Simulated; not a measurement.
# Ionisation potential and electron affinity of PtS2 (1T monolayer)

Wanted: ionisation potential and electron affinity of PtS2 (1T monolayer) from density functionals and G0W0.

Calculated with an electronic-structure code; density functionals and G0W0, plane waves, PAW, Coulomb interaction cut off across the vacuum.

## (1) Starting point

The cell holds 3 atoms: 1 Pt and 2 S. Its edges and angles: a = 3.538 Å, b = 3.538 Å, c = 28.100 Å, α = 90.0°, β = 90.0°, γ = 120.0°. Vacuum lies along c.

As a file:

```cif
data_structure
_symmetry_space_group_name_H-M 'P 1'
_symmetry_Int_Tables_number 1
_cell_length_a 3.5380
_cell_length_b 3.5380
_cell_length_c 28.1000
_cell_angle_alpha 90.000
_cell_angle_beta 90.000
_cell_angle_gamma 120.000
_cell_volume 304.61
loop_
_atom_site_label
_atom_site_type_symbol
_atom_site_fract_x
_atom_site_fract_y
_atom_site_fract_z
_atom_site_occupancy
Pt1 Pt 0.00000 0.00000 0.50000 1
S2 S 0.33333 0.66667 0.54323 1
S3 S 0.66667 0.33333 0.45677 1
```

The structure was relaxed with PBEsol. The runs that relaxed it are not among those shown. Spin-orbit coupling is left out unless a step names it. The Coulomb interaction is cut off across the vacuum.

## (2) PBEsol, 6×6×1 mesh

Levels along a band path, at the cheap level, show where the edges lie and whether the meshes to come will hold them.

This step: DFT, PBEsol, plane waves, PAW; PAW set soft_1.

input.yaml reads:

```yaml
crystal:
  lattice:
    - [3.5379929514, 0.0, 0.0]
    - [-1.7689964757, 3.0639917743, 0.0]
    - [0.0, 0.0, 28.1]
  atoms:
    - { symbol: Pt, position: [0.0, 0.0, 0.5] }
    - { symbol: S, position: [0.3333333333, 0.6666666667, 0.5432342629] }
    - { symbol: S, position: [0.6666666667, 0.3333333333, 0.4567657371] }
  periodic: [true, true, false]
kpoints:
  mp_grid: { grid: [6, 6, 1] }
  band_path:
    path:
      - [0, 0, 0]
      - [0.5, 0, 0]
      - [0.3333333333333, 0.3333333333333, 0]
      - [0, 0, 0]
    npoints: 10
hamiltonian:
  xc: pbesol
  pseudopotentials: { kind: paw, paw: { folder: soft_1 }, xc_functional: pbe }
scf:
  occupations: { method: fermi_dirac, width: 0.02 }
  n_extra_bands: 5
output:
  eigenvalues: true
  forces: true
  stress: true
  write_density: true
  write_potential: true
  elf: true
  volumetric_format: npy
```

Command:

```console
dft run input.yaml --threads 8 --pin off --max-ram 17510MiB --backend cpu --events-out ev --progress --plain --runs-dir out
```

Numbers of over 12 decimals in the logs are rounded to 6 here.

The program printed:

```text
scf.n_extra_bands = 5 over 15 filled bands (N_el = 30.0): the run solves 20 bands
Engine: dft, x86_64-unknown-linux-gnu
Pseudopotentials: kind: paw
Pseudopotential: Pt, paw, valence charge 18, recommended cutoff 420 eV (normal), soft_1/Pt.paw
Pseudopotential: S, paw, valence charge 6, recommended cutoff 420 eV (normal), soft_1/S.paw
Functional definition: PBEsol
  exchange = pbesol_x
  correlation = pbesol_c
Crystal: 3 atoms, lattice volume = 304.615 Å³
Basis set: ecut = 420 eV, 5919 PW (Γ), exchange–correlation on 48×48×384 points (8 copies of the dense FFT grid, shifted against one another)
Bands: 20, of which v1, the nominal top of the filled ones, is band 15 counted from 1 (14 counted from 0)
Symmetry: 12 space group operations
Space group: P-3m1 (ITA 164), of the structure as read, at distance tolerance 6.7e-5 Å
k-points: 7 of 36
Non-local potential: Pt, projectors of the file, l = 0: 3, l = 1: 2, l = 2: 2, l = 3: 1
Non-local potential: S, projectors of the file, l = 0: 2, l = 1: 2, l = 2: 1
PAW form: soft (Blöchl's): semilocal exchange-correlation on the pseudo side does not see the compensation charge
PAW frozen core: Pt, regenerated for the run's functional, and the local potential with it (the file was generated under x = pbe(κ = 0.804, μ = 0.219515), c = pbe(β = 0.066725))
PAW frozen core: S, regenerated for the run's functional, and the local potential with it (the file was generated under x = pbe(κ = 0.804, μ = 0.219515), c = pbe(β = 0.066725))
PAW one-centre angular grid: Pt, 590 points (default); XC on 64 Gauss nodes
PAW one-centre angular grid: S, 110 points (default); XC on 64 Gauss nodes
Initial density: superposition of atomic densities (neutral atoms: chi_scale 0, normalization atom)
Initial wavefunctions: pseudopotential atomic-orbital guess
Functional: x = pbesol(κ = 0.804, μ = 0.123457), c = pbesol(β = 0.046)
SCF iter   1: F=—  HF=-14157.734251 eV  |F-HF|=—  |Δ(HF+E_count)|=         —  Δρ=4.31e-2  dr2=6.69e0  ethr=3.10e-3  ⟨swp⟩=17.0  Hψ=1465  notcnv=0
preconditioner: auto → none  [insulator: Δε(μ)=2.006 eV  Ē_g=9.955 eV  σ=0.020 eV  W_gap=1.00  n_scr=16 (ndim 8)  ℏωp=10.0 eV  f_vac=0.776  D(μ)=0.00/eV (n_scr^D=0)  ε∞_Penn≈2.0]
SCF iter   2: F=—  HF=-14158.649881 eV  |F-HF|=—  |Δ(HF+E_count)|=   9.16e-1  Δρ=4.21e-2  dr2=1.08e1  ethr=3.10e-3  ⟨swp⟩=5.4  Hψ=536  notcnv=0  defer=7
SCF iter   3: F=—  HF=-14156.466654 eV  |F-HF|=—  |Δ(HF+E_count)|=    2.18e0  Δρ=1.18e-2  dr2=4.15e-1  ethr=3.10e-3  ⟨swp⟩=4.6  Hψ=453  notcnv=0  defer=6
SCF iter   4: F=—  HF=-14156.389181 eV  |F-HF|=—  |Δ(HF+E_count)|=   7.75e-2  Δρ=2.80e-3  dr2=2.63e-2  ethr=1.38e-3  ⟨swp⟩=3.6  Hψ=349  notcnv=0  defer=7
SCF iter   5: F=—  HF=-14156.383356 eV  |F-HF|=—  |Δ(HF+E_count)|=   5.83e-3  Δρ=5.91e-4  dr2=1.68e-3  ethr=8.77e-5  ⟨swp⟩=4.3  Hψ=360  notcnv=0  defer=7
SCF iter   6: F=—  HF=-14156.382995 eV  |F-HF|=—  |Δ(HF+E_count)|=   3.61e-4  Δρ=8.47e-5  dr2=3.39e-5  ethr=5.61e-6  ⟨swp⟩=3.3  Hψ=279  notcnv=0  defer=7
SCF iter   7: F=—  HF=-14156.383098 eV  |F-HF|=—  |Δ(HF+E_count)|=   1.03e-4  Δρ=2.38e-5  dr2=7.74e-7  ethr=1.13e-7  ⟨swp⟩=3.7  Hψ=320  notcnv=0  defer=7
SCF iter   8: F=-14156.383098 eV  HF=-14156.383098 eV  |F-HF|=1.64e-8  |Δ(HF+E_count)|=   2.12e-7  Δρ=4.14e-6  dr2=4.61e-8  ethr=3.33e-10  ⟨swp⟩=29.7  Hψ=1830  notcnv=0
SCF 1 converged in 8 iterations: F = -14156.383098 eV  dr2 = 4.61e-8
[...]
NSCF: frozen V_eff on 31 k-points
WARN: The output density's exchange-correlation potential varies sharply where the density is thin. Do not read a vacuum level from v_tot or v_xc, or from such a field of the output density. On a cell that repeats whose density bears no net charge and no dipole along the vacuum's axis use v_es (v_loc + v_h of the components); under efield.dipole_correction with no amplitude use v_es + v_field, which holds any externa [...]
SCF converged after 8 iterations
Free energy (F): -14156.383098 eV
Harris-Foulkes:  -14156.383098 eV  (|F-HF|=1.64e-8)
Internal energy: -14156.383098 eV  (E = F + TS)
E sigma→0 (E₀):  -14156.383098 eV
Fermi energy:    -5.320123 eV
--- Per-component energies (eV) ---
  E_band       = -811.131446
  E_kinetic    = 805.934301
  E_local      = -47240.297894  (includes V_loc(G=0)·N_el)
  E_nonlocal   = 275.610852
  E_hartree    = 23061.035664
  E_xc         = -406.389806
  E_vxc        = -435.196836  (∫ρ·V_xc dr)
  E_paw        = -10530.039119  (= ΣΔE_a)
  E_vpaw       = -339.230351  (= ΣTr[D̂ρ^β])
  E_aug_tail   = 0.001110  (compensation charges beyond the density's cutoff)
  E_ewald      = 19877.350865
  E_core_change = 0.410930  (= ΣΔE_core)
  E_smearing   = -0.000000  (= −TS)
  E_closure    = -0.000000  (closes the sum)
  Σ components = -14156.383098   (vs F -14156.383098, Δ=0.00e0)
--- Forces (eV/Å), atoms counted from 1 ---
  atom   1  Pt     0.00000000     0.00000000     0.00000000
  atom   2  S     -0.00000000     0.00000000    -0.00018453
  atom   3  S      0.00000000    -0.00000000     0.00018453
  max |Σ_I F_I| component: 2.71e-20 eV/Å
--- 2D stress c σ (N/m, compression-positive) ---
       -0.037237      -0.000000      -0.000000
       -0.000000      -0.037237      -0.000000
        0.000000       0.000000       0.000000
  P = ½ c Tr σ = -0.0372 N/m
--- Band table (eV; the first three rows and the last of 7) ---
  k-point 0: bands = [... 11 lower, -7.1470, -7.0708, -6.6450, -6.6450, -3.0377, -3.0377, -0.8503 (-0.8507°), -0.6586, ... 1 higher]
  k-point 1: bands = [... 11 lower, -8.1298, -6.6304, -6.5823, -6.3824, -4.2903, -3.4031, -0.1527 (-0.1544°), 0.0095, ... 1 higher]
  k-point 2: bands = [... 11 lower, -8.5499, -7.5573, -7.2632, -6.7990, -4.1618, -3.4387, -0.6923, 1.0324, ... 1 higher]
  k-point 6: bands = [... 11 lower, -8.9543, -8.7066, -7.0982, -7.0982, -4.1765, -4.1765, 0.6040, 2.6434, ... 1 higher]
  ° read free of the cell's end (the report's vacuum.weakly_bound_levels)
```

Wall time 1.3 s (8 threads of INTEL XEON PLATINUM 8581C at 2.10GHz (Emerald Rapids), shared host); peak memory 0.63 GiB; 7 s of CPU time.

This step gave:

- filled bands: 15
- gap: 1.781 eV
- valence top at: k = (0.167, 0.167, 0.000)
- conduction bottom at: k = (0.250, 0.000, 0.000)
- least direct gap: 1.935 eV
- cell height: 28.1 Å
- thickness between outer atoms: 2.430 Å
- ionisation potential (top face): 6.351 eV
- electron affinity (top face): 4.570 eV

The gap is indirect, with the least direct gap 0.15 eV higher.

Planar mean of the electrostatic potential energy against height above the sheet's middle:

```
height above the sheet's middle (Å)  planar mean of the electrostatic potential energy (eV)
                                 -5                                                 -5.6e-4
                                 -4                                                -0.00883
                                 -3                                                  -0.172
                                 -2                                                   -3.86
                                 -1                                                   -13.6
                                  0                                                   -19.9
                                  1                                                   -13.6
                                  2                                                   -3.86
                                  3                                                  -0.172
                                  4                                                -0.00883
                                  5                                                 -5.6e-4
```

## (3) r2SCAN, 9×9×1 mesh

r2SCAN sits between gradient functionals and hybrids in what it does to gaps, at little more than semilocal cost.

This step: DFT, r2SCAN, plane waves, PAW; PAW set soft_1.

input.yaml, the sections that differ from step 2:

```yaml
kpoints:
  mp_grid: { grid: [9, 9, 1] }
  band_path:
    path:
      - [0.0, 0.0, 0.0]
      - [0.5, 0.0, 0.0]
      - [0.3333333333, 0.3333333333, 0.0]
      - [0.1666666667, 0.1666666667, 0.0]
      - [0.25, 0.0, 0.0]
      - [0.2, 0.0, 0.0]
    npoints: 1
hamiltonian:
  xc: r2scan
  pseudopotentials: { kind: paw, paw: { folder: soft_1 } }
scf:
  occupations: { method: fixed }
  n_extra_bands: 5
# crystal, output: as in step 2
```

The program printed:

```text
[...]
Crystal: 3 atoms, lattice volume = 304.615 Å³
Basis set: ecut = 500 eV, 7819 PW (Γ), exchange–correlation on 108×108×864 points (64 copies of the dense FFT grid, shifted against one another)
Bands: 20, of which v1, the nominal top of the filled ones, is band 15 counted from 1 (14 counted from 0)
Symmetry: 12 space group operations
[...]
k-points: 12 of 81
[...]
SCF iter   1: F=—  HF=-14351.973706 eV  |F-HF|=—  |Δ(HF+E_count)|=         —  Δρ=3.93e-2  dr2=5.30e0  dr2_τ=3.86e-1  ethr=3.10e-3  ⟨swp⟩=7.7  Hψ=1532  notcnv=0  defer=34
[...]
SCF iter   8: F=-14351.174168 eV  HF=-14351.174168 eV  |F-HF|=6.42e-9  |Δ(HF+E_count)|=   2.67e-7  Δρ=3.20e-6  dr2=1.52e-8  dr2_τ=3.71e-9  ethr=3.33e-10  ⟨swp⟩=37.7  Hψ=4146  notcnv=0
SCF 1 converged in 8 iterations: F = -14351.174168 eV  dr2 = 1.52e-8
[...]
NSCF: frozen V_eff on 6 k-points
[...]
SCF converged after 8 iterations
Free energy (F): -14351.174168 eV
[...]
Internal energy: -14351.174168 eV  (E = F + TS)
E sigma→0 (E₀):  -14351.174168 eV
Fermi energy:    -6.685892 eV
[...]
--- Forces (eV/Å), atoms counted from 1 ---
  atom   1  Pt     0.00000000    -0.00000000     0.00000000
  atom   2  S      0.00000000     0.00000000     0.34475206
  atom   3  S     -0.00000000     0.00000000    -0.34475206
  max |Σ_I F_I| component: 2.31e-18 eV/Å
--- 2D stress c σ (N/m, compression-positive) ---
        1.001578       0.000000       0.000000
       -0.000000       1.001578       0.000000
        0.000000       0.000000       0.000000
  P = ½ c Tr σ = 1.0016 N/m
--- Band table (eV; the first three rows and the last of 12) ---
  k-point 0: bands = [... 11 lower, -7.4434, -7.3266, -6.9231, -6.9231, -3.0715, -3.0715, -0.3962 (-0.3992°), -0.2813, ... 1 higher]
  k-point 1: bands = [... 11 lower, -8.0700, -7.0906, -6.8649, -6.6859, -3.7792, -3.2785, -0.0696 (-0.0766°), 0.0753, ... 1 higher]
  k-point 2: bands = [... 11 lower, -8.6914, -6.9844, -6.8994, -6.7671, -4.5785, -3.5264, 0.3472 (0.3463°), 0.6725, ... 1 higher]
  k-point 11: bands = [... 11 lower, -9.3709, -9.0040, -7.4357, -7.4357, -4.2021, -4.2021, 0.8600, 3.0982, ... 1 higher]
  ° read free of the cell's end (the report's vacuum.weakly_bound_levels)
```

The job ended after 2.6 s (8 threads; peak memory 1.3 GiB).

Numbers from this step:

* gap: 2.054 eV
* valence top at: k = (0.167, 0.167, 0.000)
* conduction bottom at: k = (0.250, 0.000, 0.000)
* least direct gap: 2.189 eV
* cell height: 28.1 Å
* thickness between outer atoms: 2.430 Å
* ionisation potential (top face): 6.635 eV
* electron affinity (top face): 4.582 eV

The gap stands +0.27 eV against PBEsol.

## (4) HSE06, 6×6×1 mesh

The screened hybrid is the usual rung above semilocal functionals: a quarter of exact exchange, cut off beyond a few ångström.

This step: DFT, HSE06, plane waves, PAW; PAW set soft_1.

Changes to input.yaml since step 3:

```diff
@@ -11,3 +11,3 @@
 kpoints:
-  mp_grid: { grid: [9, 9, 1] }
+  mp_grid: { grid: [6, 6, 1] }
   band_path:
@@ -22,3 +22,3 @@
 hamiltonian:
-  xc: r2scan
+  xc: hse06
   pseudopotentials: { kind: paw, paw: { folder: soft_1 } }
@@ -27,6 +27,5 @@
   n_extra_bands: 5
+  convergence: { dr2_threshold: 1.0e-10 }
 output:
   eigenvalues: true
-  forces: true
-  stress: true
   write_density: true
```

The program printed:

```text
[...]
davidson cushion auto → on  (no smearing: the cushion is to keep the highest requested band from converging to the state above it; pin scf.eigensolver.cushion to override)
Crystal: 3 atoms, lattice volume = 304.615 Å³
Basis set: ecut = 420 eV, 5919 PW (Γ)
Bands: 20, of which v1, the nominal top of the filled ones, is band 15 counted from 1 (14 counted from 0)
Symmetry: 12 space group operations
[...]
k-points: 7 of 36
[...]
k-point 0: bands = [... 11 lower, -8.1199, -7.6342, -7.1797, -7.1797, -2.7388, -2.7388, -0.6489, -0.4046, ... 1 higher]
  k-point 1: bands = [... 11 lower, -9.0593, -7.2144, -7.2007, -7.1652, -4.0608, -3.0941, -0.0438, 0.0893, ... 1 higher]
  k-point 2: bands = [... 11 lower, -9.5776, -8.3900, -8.0548, -7.5362, -3.9198, -3.1168, -0.1604, 1.3501, ... 1 higher]
  k-point 6: bands = [... 11 lower, -10.3190, -9.4204, -8.0844, -8.0844, -3.8797, -3.8797, 1.3138, 3.1468, ... 1 higher]
  the weakly bound empty levels are not read free of the cell's end (exact_exchange)
[key lines of the parts left out:]
Free energy (F): -14333.139265 eV
Fermi energy:    -7.015288 eV
```

Run time: 25 s. Hardware: 8 threads; peak memory 3.7 GiB; 2.7 min of CPU time.

Numbers from this step:

| Item | Value |
| --- | --- |
| gap | 2.671 eV |
| valence top at | k = (0.167, 0.167, 0.000) |
| conduction bottom at | k = (0.250, 0.000, 0.000) |
| least direct gap | 2.830 eV |
| ionisation potential (top face) | 7.015 eV |
| electron affinity (top face) | 4.344 eV |

The gap stands +0.89 eV against PBEsol.

## (5) PBE0, 6×6×1 mesh

PBE0 differs from HSE06 by long-range exchange, so the pair shows what that tail is worth.

This step: DFT, PBE0, plane waves, PAW; PAW set soft_1.

Changes to input.yaml since step 4:

```diff
@@ -22,3 +22,3 @@
 hamiltonian:
-  xc: hse06
+  xc: pbe0
   pseudopotentials: { kind: paw, paw: { folder: soft_1 } }
@@ -27,8 +27,3 @@
   n_extra_bands: 5
-  convergence: { dr2_threshold: 1.0e-10 }
 output:
   eigenvalues: true
-  write_density: true
-  write_potential: true
-  elf: true
-  volumetric_format: npy
```

The program printed:

```text
[...]
Crystal: 3 atoms, lattice volume = 304.615 Å³
Basis set: ecut = 420 eV, 5919 PW (Γ)
Bands: 20, of which v1, the nominal top of the filled ones, is band 15 counted from 1 (14 counted from 0)
Symmetry: 12 space group operations
[...]
k-points: 7 of 36
[...]
SCF iter   7: F=-14329.924835 eV  HF=-14329.924854 eV  |F-HF|=1.94e-5  |Δ(HF+E_count)|=   9.13e-5  Δρ=7.66e-5  dr2=2.41e-5  ethr=1.87e-6  ⟨swp⟩=4.6  Hψ=415  notcnv=0  defer=2
[...]
k-point 0: bands = [... 11 lower, -8.5302, -8.0240, -7.5381, -7.5381, -2.3846, -2.3846, -0.3884, -0.1723, ... 1 higher]
  k-point 1: bands = [... 11 lower, -9.4672, -7.5763, -7.5735, -7.5351, -3.7337, -2.7436, 0.1883, 0.2960, ... 1 higher]
  k-point 2: bands = [... 11 lower, -9.9913, -8.7795, -8.4339, -7.9115, -3.5774, -2.7591, 0.1994, 1.5802, ... 1 higher]
  k-point 6: bands = [... 11 lower, -10.7431, -9.8011, -8.4803, -8.4803, -3.5255, -3.5255, 1.6960, 3.5118, ... 1 higher]
  the weakly bound empty levels are not read free of the cell's end (exact_exchange)
[key lines of the parts left out:]
Free energy (F): -14330.724264 eV
Fermi energy:    -7.378825 eV
```

It took 26 s on 8 threads; peak memory 3.8 GiB; 2.9 min of CPU time.

Numbers from this step:

```yaml
gap: 3.345 eV
valence_top_at: k = (0.167, 0.167, 0.000)
conduction_bottom_at: k = (0.250, 0.000, 0.000)
least_direct_gap: 3.496 eV
ionisation_potential_top_face: 7.379 eV
electron_affinity_top_face: 4.034 eV
```

The gap stands +1.56 eV against PBEsol.

## (6) G0W0@PBEsol, 112 bands, 6×6×1 mesh

G0W0 replaces the xc potential by the self-energy, built once from these orbitals. Only a window of levels is corrected, while the sums run over the empty bands that the input names. This step takes PAW set soft_1 files.

This step: G0W0 on PBEsol, plane waves, PAW; PAW set soft_1.

input.yaml reads:

```yaml
crystal:
  lattice:
    - [3.5379929514, 0.0, 0.0]
    - [-1.7689964757, 3.0639917743, 0.0]
    - [0.0, 0.0, 28.1]
  atoms:
    - { symbol: Pt, position: [0.0, 0.0, 0.5] }
    - { symbol: S, position: [0.3333333333, 0.6666666667, 0.5432342629] }
    - { symbol: S, position: [0.6666666667, 0.3333333333, 0.4567657371] }
  periodic: [true, true, false]
kpoints:
  mp_grid: { grid: [6, 6, 1] }
hamiltonian:
  xc: pbesol
  pseudopotentials: { kind: paw, paw: { folder: soft_1 }, xc_functional: pbe }
scf:
  occupations: { method: fixed }
gw:
  n_empty_bands: 97
  ecut_chi: 27.0
  qp_bands: [v2, c2]
  qp_kpoints: band_edges
  screening: { model: contour_deformation }
```

The program printed:

```text
[...]
Crystal: 3 atoms, lattice volume = 304.615 Å³
Basis set: ecut = 420 eV, 5919 PW (Γ)
Bands: 19, of which v1, the nominal top of the filled ones, is band 15 counted from 1 (14 counted from 0)
Symmetry: 12 space group operations
[...]
k-points: 7 of 36
[...]
2    14     -7.2634   -22.8138     3.1228   -19.7594  0.7200    -7.1951    -7.1949  root
[...]
6    14     -7.0984   -25.5680     3.7648   -21.7740  0.7132    -7.1277    -7.1276  root
     6    15     -7.0984   -25.5680     3.7648   -21.7740  0.7132    -7.1277    -7.1276  root
     6    16     -4.1766   -16.0712    -2.7736   -19.9761  0.7317    -2.9867    -3.0454  root
     6    17     -4.1766   -16.0712    -2.7736   -19.9761  0.7317    -2.9867    -3.0454  root
[key lines of the parts left out:]
SCF converged after 8 iterations
Free energy (F): -14156.383142 eV
Fermi energy:    -6.351176 eV
```

The job ended after 5.8 s (8 threads; peak memory 0.95 GiB; 38 s of CPU time).

This step gave:

```yaml
bands_summed: 112
plane_waves_in_the_screening_matrix: 113
g0w0_gap_on_the_mesh: 3.099 eV
k_of_the_valence_top: 0.1667, 0.1667, 0
k_of_the_conduction_bottom: 0, 0.1667, 0
starting_gap_on_the_mesh: 2.061 eV
least_direct_g0w0_gap_on_the_computed_points: 3.143 eV
```

The gap on the mesh goes from 2.06 eV to 3.10 eV, a correction of +1.04 eV. Between the two edge states, bare exchange in place of the xc potential would open the gap by 6.05 eV, and correlation takes back 5.01 eV. The start differs from the 1.78 eV found before because this mesh misses an edge.

[end of part 1 of 2]

[Paths, hosts, dates, memory and timing lines, banners, echoed tables and standing remarks are left out of the program output.]

[Logs are printed without paths, hosts, clocks, repeated set-up lines and the standing remarks that a program may print on its own settings, such as how far it seeks lower states.]

[Runs of the session that timed out or met a known fault of the program may be left out.]

[Cells called generated may have been cut or substituted from an entry of the Crystallography Open Database or the Materials Project.]

[Hosts, paths, dates, database ids (printed as entryN), source tags and the programs' standing remarks are cut or masked in the printed files.]
